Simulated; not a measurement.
# Converging the field response of a RbCl (001) film

Which settings does the induced dipole of a RbCl (001) film need, and which can be cut?

Calculated with an electronic-structure code; plane-wave DFT, PBE, built-in PAW, in the first sound run; inputs show where later runs differ.

## 1. The structure

The cell holds 10 atoms: 5 Rb and 5 Cl. Its edges and angles: a = 4.653 Å, b = 4.653 Å, c = 31.160 Å, α = 90.0°, β = 90.0°, γ = 90.0°. It derives from RbCl (rocksalt RbCl). Vacuum lies along c.

Structure file:

```cif
data_structure
_symmetry_space_group_name_H-M 'P 1'
_symmetry_Int_Tables_number 1
_cell_length_a 4.6528
_cell_length_b 4.6528
_cell_length_c 31.1600
_cell_angle_alpha 90.000
_cell_angle_beta 90.000
_cell_angle_gamma 90.000
_cell_volume 674.56
loop_
_atom_site_label
_atom_site_type_symbol
_atom_site_fract_x
_atom_site_fract_y
_atom_site_fract_z
_atom_site_occupancy
Rb1 Rb 0.50000 0.50000 0.28883 1
Cl2 Cl 0.00000 0.00000 0.28883 1
Rb3 Rb 0.00000 0.00000 0.39442 1
Cl4 Cl 0.50000 0.50000 0.39442 1
Rb5 Rb 0.50000 0.50000 0.50000 1
Cl6 Cl 0.00000 0.00000 0.50000 1
Rb7 Rb 0.00000 0.00000 0.60558 1
Cl8 Cl 0.50000 0.50000 0.60558 1
Rb9 Rb 0.50000 0.50000 0.71117 1
Cl10 Cl 0.00000 0.00000 0.71117 1
```

## 2. Run, setting first choice

The first choice: the default cutoff of 420 eV, a 6×6×1 mesh, 18 Å of vacuum, 0.1 V/Å and a tight threshold. Each later run changes one input against this one; other functionals and files bring their own cutoffs.

input.yaml

```yaml
crystal:
  lattice:
    - [4.65276262, 0.0, 0.0]
    - [0.0, 4.65276262, 0.0]
    - [0.0, 0.0, 31.16]
  atoms:
    - { symbol: Rb, position: [0.5, 0.5, 0.2888318357] }
    - { symbol: Cl, position: [0.0, 0.0, 0.2888318357] }
    - { symbol: Rb, position: [0.0, 0.0, 0.3944159178] }
    - { symbol: Cl, position: [0.5, 0.5, 0.3944159178] }
    - { symbol: Rb, position: [0.5, 0.5, 0.5] }
    - { symbol: Cl, position: [0.0, 0.0, 0.5] }
    - { symbol: Rb, position: [0.0, 0.0, 0.6055840822] }
    - { symbol: Cl, position: [0.5, 0.5, 0.6055840822] }
    - { symbol: Rb, position: [0.5, 0.5, 0.7111681643] }
    - { symbol: Cl, position: [0.0, 0.0, 0.7111681643] }
kpoints:
  mp_grid: { grid: [6, 6, 1] }
hamiltonian:
  xc: pbe
scf:
  occupations: { method: fixed }
  convergence: { dr2_threshold: 1.0e-10 }
efield:
  axis: 3
  dipole_correction: true
  ramp_position: 0.97
  ramp_width: 0.06
  amplitude: 0.1
output:
  write_potential: true
  write_density: true
  volumetric_format: npy
```

On the command line:

```
> dft run input.yaml --threads 4 --pin off --max-ram 6144MiB --backend cpu --events-out ev --progress --plain --runs-dir out
```

Numbers of over 12 decimals in the logs are rounded to 6 here.

Log:

```text
Engine: dft, aarch64-unknown-linux-gnu
Pseudopotentials: kind: paw
Pseudopotential: Rb, paw, valence charge 9, recommended cutoff 420 eV (normal), Rb.paw
Pseudopotential: Cl, paw, valence charge 7, recommended cutoff 420 eV (normal), Cl.paw
Functional definition: PBE
  parameter kappa = 0.804
  parameter beta = 0.066725
  exchange = pbe_x(kappa = kappa, mu = beta*pi^2/3)
  correlation = pbe_c(beta = beta)
Crystal: 10 atoms, lattice volume = 674.558 Å³
Basis set: ecut = 420 eV, 13161 PW (Γ)
Bands: 50, of which v1, the nominal top of the filled ones, is band 40 counted from 1 (39 counted from 0)
Symmetry: 8 space group operations
k-points: 10 of 36
Non-local potential: Rb, projectors of the file, l = 0: 3, l = 1: 2, l = 2: 2
Non-local potential: Cl, projectors of the file, l = 0: 2, l = 1: 2, l = 2: 2
PAW form: soft (Blöchl's): semilocal exchange-correlation on the pseudo side does not see the compensation charge
PAW one-centre angular grid: Rb, 110 points (default); XC on 64 Gauss nodes
PAW one-centre angular grid: Cl, 110 points (default); XC on 64 Gauss nodes
Initial density: superposition of atomic densities (neutral atoms: chi_scale 0, normalization atom, screened)
Initial wavefunctions: pseudopotential atomic-orbital guess
Functional: x = pbe(κ = 0.804, μ = 0.219515), c = pbe(β = 0.066725)
SCF iter   1: F=—  HF=-21755.927665 eV  |F-HF|=—  |Δ(HF+E_count)|=         —  Δρ=1.96e-2  dr2=7.13e0  ethr=3.10e-3  p=0.196 e·Å  D=5.25e-2 V/Å  ΔV_dip=-1.64 eV  dr2_dipole=4.50e-3  V_vac-E_F(+/−)=10.30/9.07 eV  ⟨swp⟩=6.3  Hψ=1890  notcnv=0  defer=59
efield: sawtooth ramp at fractional position 0.9700 (set: `efield.ramp_position`, or a place that a band, a saddle search or an elastic batch's reference lends), width 0.0600; the density the first Hamiltonian is built on has a dipole p = 0.196 e·Å; the dipole correction subtracts the counter field D = 5.25e-2 V/Å, which shifts the + side's vacuum level by -1.64 eV against the − side's; the planar-averaged density in the ramp window peaks in size at 4.4e-7 e/Å³
preconditioner: auto → Resta (q_TF=auto, 1.912 Å⁻¹)  ε∞=1.9  [insulator: Δε(μ)=5.906 eV  Ē_g=12.879 eV  n_scr=74 (ndim 8)  ℏωp=12.0 eV  f_vac=0.436  ε∞_Penn≈1.9  vacuum switching on, ρ_ref=1.2e-2 e/Å³]
SCF iter   2: F=—  HF=-21753.538902 eV  |F-HF|=—  |Δ(HF+E_count)|=    2.39e0  Δρ=7.24e-3  dr2=6.00e-1  ethr=3.10e-3  p=0.138 e·Å  D=3.71e-2 V/Å  ΔV_dip=-1.16 eV  dr2_dipole=1.56e-4  V_vac-E_F(+/−)=7.91/6.20 eV  ⟨swp⟩=2.7  Hψ=1038  notcnv=0  defer=65  κ⁻¹=1.0e0(r=1)
SCF iter   3: F=—  HF=-21753.495045 eV  |F-HF|=—  |Δ(HF+E_count)|=   4.39e-2  Δρ=4.06e-3  dr2=1.30e-1  ethr=7.50e-4  p=0.125 e·Å  D=3.35e-2 V/Å  ΔV_dip=-1.04 eV  dr2_dipole=4.45e-5  V_vac-E_F(+/−)=7.13/5.31 eV  ⟨swp⟩=3.9  Hψ=783  notcnv=0  defer=78  κ⁻¹=2.0e-2(r=2)
SCF iter   4: F=—  HF=-21753.518969 eV  |F-HF|=—  |Δ(HF+E_count)|=   2.39e-2  Δρ=5.56e-4  dr2=1.55e-3  ethr=1.62e-4  p=0.112 e·Å  D=3.01e-2 V/Å  ΔV_dip=-0.94 eV  dr2_dipole=3.67e-6  V_vac-E_F(+/−)=6.62/4.69 eV  ⟨swp⟩=3.8  Hψ=686  notcnv=0  defer=80  κ⁻¹=2.6e-4(r=3)
SCF iter   5: F=—  HF=-21753.520889 eV  |F-HF|=—  |Δ(HF+E_count)|=   1.92e-3  Δρ=1.79e-4  dr2=1.52e-4  ethr=1.94e-6  p=0.114 e·Å  D=3.07e-2 V/Å  ΔV_dip=-0.96 eV  dr2_dipole=1.29e-8  V_vac-E_F(+/−)=6.61/4.70 eV  ⟨swp⟩=3.7  Hψ=877  notcnv=0  defer=80  κ⁻¹=5.6e-5(r=4)
SCF iter   6: F=—  HF=-21753.521053 eV  |F-HF|=—  |Δ(HF+E_count)|=   1.64e-4  Δρ=5.32e-5  dr2=1.35e-5  ethr=1.89e-7  p=0.115 e·Å  D=3.07e-2 V/Å  ΔV_dip=-0.96 eV  dr2_dipole=6.04e-9  V_vac-E_F(+/−)=6.62/4.72 eV  ⟨swp⟩=3.3  Hψ=704  notcnv=0  defer=80  κ⁻¹=3.5e-6(r=5)
SCF iter   7: F=—  HF=-21753.521098 eV  |F-HF|=—  |Δ(HF+E_count)|=   4.43e-5  Δρ=1.14e-5  dr2=6.16e-7  ethr=1.69e-8  p=0.115 e·Å  D=3.07e-2 V/Å  ΔV_dip=-0.96 eV  dr2_dipole=2.38e-10  V_vac-E_F(+/−)=6.63/4.72 eV  ⟨swp⟩=3.0  Hψ=882  notcnv=0  defer=80  κ⁻¹=2.2e-7(r=6)
SCF iter   8: F=—  HF=-21753.521471 eV  |F-HF|=—  |Δ(HF+E_count)|=   3.73e-4  Δρ=3.44e-6  dr2=5.75e-8  ethr=7.70e-10  p=0.115 e·Å  D=3.07e-2 V/Å  ΔV_dip=-0.96 eV  dr2_dipole=1.02e-11  V_vac-E_F(+/−)=6.63/4.72 eV  ⟨swp⟩=2.5  Hψ=835  notcnv=0  defer=76  κ⁻¹=8.0e-9(r=7)
SCF iter   9: F=—  HF=-21753.521471 eV  |F-HF|=—  |Δ(HF+E_count)|=   6.20e-8  Δρ=8.69e-7  dr2=3.76e-9  ethr=7.19e-11  p=0.115 e·Å  D=3.07e-2 V/Å  ΔV_dip=-0.96 eV  dr2_dipole=1.67e-12  V_vac-E_F(+/−)=6.63/4.72 eV  ⟨swp⟩=2.0  Hψ=847  notcnv=0  defer=76  κ⁻¹=1.7e-9(r=8)
SCF iter  10: F=—  HF=-21753.521471 eV  |F-HF|=—  |Δ(HF+E_count)|=   2.18e-9  Δρ=2.32e-7  dr2=1.58e-10  ethr=4.70e-12  p=0.115 e·Å  D=3.07e-2 V/Å  ΔV_dip=-0.96 eV  dr2_dipole=1.29e-14  V_vac-E_F(+/−)=6.63/4.72 eV  ⟨swp⟩=2.3  Hψ=844  notcnv=0  defer=76  κ⁻¹=6.8e-10(r=8)
SCF iter  11: F=-21753.521471 eV  HF=-21753.521471 eV  |F-HF|=2.91e-11  |Δ(HF+E_count)|=  2.04e-10  Δρ=4.01e-8  dr2=5.18e-12  ethr=1.00e-12  p=0.115 e·Å  D=3.07e-2 V/Å  ΔV_dip=-0.96 eV  dr2_dipole=4.93e-14  V_vac-E_F(+/−)=6.63/4.72 eV  ⟨swp⟩=17.2  Hψ=2548  notcnv=0
SCF 1 converged in 11 iterations: F = -21753.521471 eV  dr2 = 5.18e-12
  greatest PAW one-centre occupation: 0.973 electrons in one spin orbital (limit 2), on the Rb atom at site 6 (counted from 0), in its partial waves of l = 0
WARN: The output density's exchange-correlation potential varies sharply where the density is thin. Do not read a vacuum level from v_tot or v_xc, or from such a field of the output density. On a cell that repeats whose density bears no net charge and no dipole along the vacuum's axis use v_es (v_loc + v_h of the components); under efield.dipole_correction with no amplitude use v_es + v_field, which holds any externa [...]
SCF converged after 11 iterations
Stability not checked: this state was not tested for a lower state beside it, because the mixer in use, unlike msr1, does not test its closes by its own steps (another_mixer; see scf.mixing.algorithm and scf.lower_state_search)
Free energy (F): -21753.521471 eV
Harris-Foulkes:  -21753.521471 eV  (|F-HF|=2.91e-11)
Internal energy: -21753.521471 eV  (E = F + TS)
E sigma→0 (E₀):  -21753.521471 eV
Fermi energy:    -1.967300 eV
Dipole field:    D = 0.030723 V/Å  (p = 0.114530 e·Å, saw-weighted, corrected)
Work function:   not extracted (applied field tilts the vacuum); planar V_es + V_field profile in the machine report
Levels:          The Fermi level and band energies are counted from a zero that moves with the ramp; work functions are not
--- Per-component energies (eV) ---
  E_band       = -797.237831
  E_kinetic    = 1773.939448
  E_local      = -36111.619320  (includes V_loc(G=0)·N_el)
  E_nonlocal   = 1007.868063
  E_hartree    = 17001.805187
  E_xc         = -1194.078376
  E_vxc        = -1301.646486  (∫ρ·V_xc dr)
  E_paw        = -16386.646269  (= ΣΔE_a)
  E_vpaw       = -169.382482  (= ΣTr[D̂ρ^β])
  E_aug_tail   = 0.000446  (compensation charges beyond the density's cutoff)
  E_efield     = -0.009694  (sawtooth field / dipole correction)
  E_vefield    = -0.007934  (∫n·V_field dr)
  E_ewald      = 12155.219044
  E_smearing   = -0.000000  (= −TS)
  E_closure    = 0.000000  (closes the sum)
  Σ components = -21753.521471   (vs F -21753.521471, Δ=0.00e0)
--- Band table (eV; the first three rows and the last of 10) ---
  k-point 0: bands = [... 36 lower, -2.2552, -2.1319, -1.9673, -1.9673, 2.2838, 2.8799, 3.1821, 3.5420, ... 6 higher]
  k-point 1: bands = [... 36 lower, -2.3255, -2.1437, -2.1146, -2.0383, 2.5539, 3.2309, 3.4681, 3.8023, ... 6 higher]
  k-point 2: bands = [... 36 lower, -2.4610, -2.3747, -2.1748, -2.1285, 3.1958, 4.0228, 4.1878, 4.4704, ... 6 higher]
  k-point 9: bands = [... 36 lower, -2.4107, -2.1341, -2.1341, -2.0648, 3.9673, 3.9673, 4.4713, 4.4713, ... 6 higher]
```

Wall time 19 s (4 threads of Arm Neoverse N1, shared host); peak memory 1.1 GiB; 75 s of CPU time.

Numbers from this step:

- gap on the k-mesh: 4.251 eV
- dipole along the normal: 0.1145 e·Å
- equivalent conductor thickness p/(ε₀AE): 9.573 Å

Running mean over 3.29 Å of the planar mean, with the applied field; the ramp of the sawtooth is left out. The electron's electrostatic potential energy less the highest filled level by z:

```
z (Å)  electron's electrostatic potential energy less the highest filled level (eV)
    4                                                                          5.03
    5                                                                          5.12
    6                                                                          5.17
    7                                                                          4.03
    8                                                                         0.377
    9                                                                       -0.0631
   10                                                                       -0.0237
   11                                                                        0.0251
   12                                                                        0.0672
   13                                                                         0.104
   14                                                                         0.144
   15                                                                         0.186
   16                                                                         0.228
   17                                                                         0.272
   18                                                                         0.318
   19                                                                         0.366
   20                                                                         0.410
   21                                                                         0.446
   22                                                                         0.485
   23                                                                         0.808
   24                                                                          4.19
   25                                                                          6.08
   26                                                                          6.26
   27                                                                          6.37
```

The dipole corresponds to a conductor 9.573 Å thick.

## 3. Single point, box 31.2 Å

Changes to input.yaml since step 2:

```diff
@@ -29,2 +29,4 @@
   amplitude: 0.1
+basis:
+  ecutwfc: "250 eV"
 output:
```

Log:

```text
Warning: basis.ecutwfc = 250 eV is below the records' recommended 420 eV, and the density's cutoff is lower with it unless basis.ecutrho_ratio is high enough to keep the records' density cutoff: compare with a run at a higher cutoff
[...]
Crystal: 10 atoms, lattice volume = 674.558 Å³
Basis set: ecut = 250 eV, 6029 PW (Γ)
[...]
k-point 0: bands = [... 36 lower, -2.2505, -2.1290, -1.9634, -1.9634, 2.2806, 2.8785, 3.1674, 3.5149, ... 6 higher]
  k-point 1: bands = [... 36 lower, -2.3205, -2.1407, -2.1111, -2.0341, 2.5495, 3.2294, 3.4491, 3.7763, ... 6 higher]
  k-point 2: bands = [... 36 lower, -2.4557, -2.3711, -2.1704, -2.1254, 3.1903, 4.0221, 4.1567, 4.4533, ... 6 higher]
  k-point 9: bands = [... 36 lower, -2.4067, -2.1309, -2.1309, -2.0621, 3.9726, 3.9726, 4.4755, 4.4755, ... 6 higher]
[key lines of the parts left out:]
SCF converged after 11 iterations
Free energy (F): -21753.156386 eV
Fermi energy:    -1.963416 eV
Dipole field:    D = 0.030723 V/Å  (p = 0.114532 e·Å, saw-weighted, corrected)
```

Wall time 8.5 s (4 threads); peak memory 0.63 GiB.

The dipole corresponds to a conductor 9.573 Å thick, +0.00 % from the first choice, at 0.44 times its CPU time.

## 4. Single point, box 31.2 Å (run 2)

Changes to input.yaml since step 3:

```diff
@@ -30,3 +30,3 @@
 basis:
-  ecutwfc: "250 eV"
+  ecutwfc: "330 eV"
 output:
```

Log:

```text
[...]
Crystal: 10 atoms, lattice volume = 674.558 Å³
Basis set: ecut = 330 eV, 9173 PW (Γ)
Bands: 50, of which v1, the nominal top of the filled ones, is band 40 counted from 1 (39 counted from 0)
Symmetry: 8 space group operations
k-points: 10 of 36
[...]
k-point 0: bands = [... 36 lower, -2.2550, -2.1317, -1.9670, -1.9670, 2.2827, 2.8793, 3.1804, 3.5396, ... 6 higher]
  k-point 1: bands = [... 36 lower, -2.3253, -2.1434, -2.1143, -2.0380, 2.5524, 3.2303, 3.4661, 3.7998, ... 6 higher]
  k-point 2: bands = [... 36 lower, -2.4608, -2.3744, -2.1745, -2.1282, 3.1940, 4.0219, 4.1852, 4.4685, ... 6 higher]
  k-point 9: bands = [... 36 lower, -2.4105, -2.1338, -2.1338, -2.0646, 3.9672, 3.9672, 4.4711, 4.4711, ... 6 higher]
[key lines of the parts left out:]
SCF converged after 11 iterations
Free energy (F): -21753.507365 eV
Fermi energy:    -1.967004 eV
Dipole field:    D = 0.030724 V/Å  (p = 0.114536 e·Å, saw-weighted, corrected)
```

Run time: 14 s. Hardware: 4 threads; peak memory 0.84 GiB; 54 s of CPU time.

The dipole corresponds to a conductor 9.574 Å thick, +0.00 % from the first choice, at 0.72 times its CPU time.

## 5. Run, box 31.2 Å

Changes to input.yaml since step 4:

```diff
@@ -30,3 +30,3 @@
 basis:
-  ecutwfc: "330 eV"
+  ecutwfc: "600 eV"
 output:
```

Log:

```text
[...]
Crystal: 10 atoms, lattice volume = 674.558 Å³
Basis set: ecut = 600 eV, 22537 PW (Γ)
Bands: 50, of which v1, the nominal top of the filled ones, is band 40 counted from 1 (39 counted from 0)
Symmetry: 8 space group operations
k-points: 10 of 36
[...]
k-point 0: bands = [... 36 lower, -2.2550, -2.1320, -1.9674, -1.9674, 2.2831, 2.8798, 3.1846, 3.5502, ... 6 higher]
  k-point 1: bands = [... 36 lower, -2.3253, -2.1439, -2.1147, -2.0384, 2.5530, 3.2307, 3.4720, 3.8109, ... 6 higher]
  k-point 2: bands = [... 36 lower, -2.4608, -2.3746, -2.1749, -2.1286, 3.1948, 4.0219, 4.1959, 4.4775, ... 6 higher]
  k-point 9: bands = [... 36 lower, -2.4105, -2.1342, -2.1342, -2.0650, 3.9674, 3.9674, 4.4712, 4.4712, ... 6 higher]
[key lines of the parts left out:]
SCF converged after 11 iterations
Free energy (F): -21753.521863 eV
Fermi energy:    -1.967429 eV
Dipole field:    D = 0.030725 V/Å  (p = 0.114536 e·Å, saw-weighted, corrected)
```

It took 34 s on 4 threads; peak memory 1.7 GiB; 2.2 min of CPU time.

The dipole corresponds to a conductor 9.574 Å thick, +0.01 % from the first choice, at 1.8 times its CPU time.

## 6. Run, box 31.2 Å (run 2)

Changes to input.yaml since step 5:

```diff
@@ -17,3 +17,3 @@
 kpoints:
-  mp_grid: { grid: [6, 6, 1] }
+  mp_grid: { grid: [1, 1, 1] }
 hamiltonian:
@@ -29,4 +29,2 @@
   amplitude: 0.1
-basis:
-  ecutwfc: "600 eV"
 output:
```

Log:

```text
[...]
Crystal: 10 atoms, lattice volume = 674.558 Å³
Basis set: ecut = 420 eV, 13161 PW (Γ)
Bands: 50, of which v1, the nominal top of the filled ones, is band 40 counted from 1 (39 counted from 0)
Symmetry: 8 space group operations
k-points: 1
[...]
Internal energy: -21748.037899 eV  (E = F + TS)
E sigma→0 (E₀):  -21748.037899 eV
Fermi energy:    -1.602990 eV
Dipole field:    D = 0.032674 V/Å  (p = 0.121805 e·Å, saw-weighted, corrected)
Work function:   not extracted (applied field tilts the vacuum); planar V_es + V_field profile in the machine report
[...]
--- Band table (eV) ---
  k-point 0: bands = [... 36 lower, -1.9312, -1.8341, -1.6030, -1.6030, 2.3054, 2.8884, 3.2029, 3.5843, ... 6 higher]
[key lines of the parts left out:]
SCF converged after 11 iterations
Free energy (F): -21748.037899 eV
```

Run time: 2 s. Hardware: 4 threads; peak memory 0.47 GiB.

The dipole corresponds to a conductor 10.181 Å thick, +6.35 % from the first choice, at 0.088 times its CPU time.

## 7. Single point, box 31.2 Å (run 3)

Changes to input.yaml since step 6:

```diff
@@ -17,3 +17,3 @@
 kpoints:
-  mp_grid: { grid: [1, 1, 1] }
+  mp_grid: { grid: [2, 2, 1] }
 hamiltonian:
```

Log:

```text
[...]
Crystal: 10 atoms, lattice volume = 674.558 Å³
Basis set: ecut = 420 eV, 13161 PW (Γ)
Bands: 50, of which v1, the nominal top of the filled ones, is band 40 counted from 1 (39 counted from 0)
Symmetry: 8 space group operations
k-points: 3 of 4
[...]
--- Band table (eV) ---
  k-point 0: bands = [... 36 lower, -2.2371, -2.1129, -1.9456, -1.9456, 2.2876, 2.8852, 3.1860, 3.5451, ... 6 higher]
  k-point 1: bands = [... 36 lower, -2.5088, -2.4110, -2.2195, -2.1144, 3.9575, 4.2453, 4.8065, 5.0504, ... 6 higher]
  k-point 2: bands = [... 36 lower, -2.3931, -2.1134, -2.1134, -2.0453, 3.9713, 3.9713, 4.4749, 4.4749, ... 6 higher]
[key lines of the parts left out:]
SCF converged after 11 iterations
Free energy (F): -21753.424626 eV
Fermi energy:    -1.945627 eV
Dipole field:    D = 0.030779 V/Å  (p = 0.114738 e·Å, saw-weighted, corrected)
```

The job ended after 4.1 s (4 threads; peak memory 0.8 GiB; 15 s of CPU time).

The dipole corresponds to a conductor 9.591 Å thick, +0.18 % from the first choice, at 0.20 times its CPU time.

## 8. Run, box 31.2 Å (run 3)

Changes to input.yaml since step 7:

```diff
@@ -17,3 +17,3 @@
 kpoints:
-  mp_grid: { grid: [2, 2, 1] }
+  mp_grid: { grid: [3, 3, 1] }
 hamiltonian:
```

Log:

```text
[...]
Crystal: 10 atoms, lattice volume = 674.558 Å³
Basis set: ecut = 420 eV, 13161 PW (Γ)
Bands: 50, of which v1, the nominal top of the filled ones, is band 40 counted from 1 (39 counted from 0)
Symmetry: 8 space group operations
k-points: 3 of 9
[...]
--- Band table (eV) ---
  k-point 0: bands = [... 36 lower, -2.2541, -2.1308, -1.9659, -1.9659, 2.2841, 2.8803, 3.1824, 3.5422, ... 6 higher]
  k-point 1: bands = [... 36 lower, -2.4599, -2.3735, -2.1734, -2.1273, 3.1960, 4.0230, 4.1880, 4.4707, ... 6 higher]
  k-point 2: bands = [... 36 lower, -2.3867, -2.3214, -2.1078, -2.0914, 3.8542, 4.2736, 4.6103, 4.7017, ... 6 higher]
[key lines of the parts left out:]
SCF converged after 11 iterations
Free energy (F): -21753.517656 eV
Fermi energy:    -1.965931 eV
Dipole field:    D = 0.030725 V/Å  (p = 0.114539 e·Å, saw-weighted, corrected)
```

The job ended after 6.4 s (4 threads; peak memory 0.74 GiB).

The dipole corresponds to a conductor 9.574 Å thick, +0.01 % from the first choice, at 0.32 times its CPU time.

(Part 1 of 3 ends here.)

[Logs are printed without paths, hosts, clocks, repeated set-up lines and the standing remarks that a program may print on its own settings, such as how far it seeks lower states.]

[Hosts, paths, dates, database ids (printed as entryN), source tags and the programs' standing remarks are cut or masked in the printed files.]

[Maps of the electrostatic potential energy from the program leave out the sawtooth potential of an applied field or a dipole correction, so their vacuum need not be flat; planar profiles and work functions include it.]
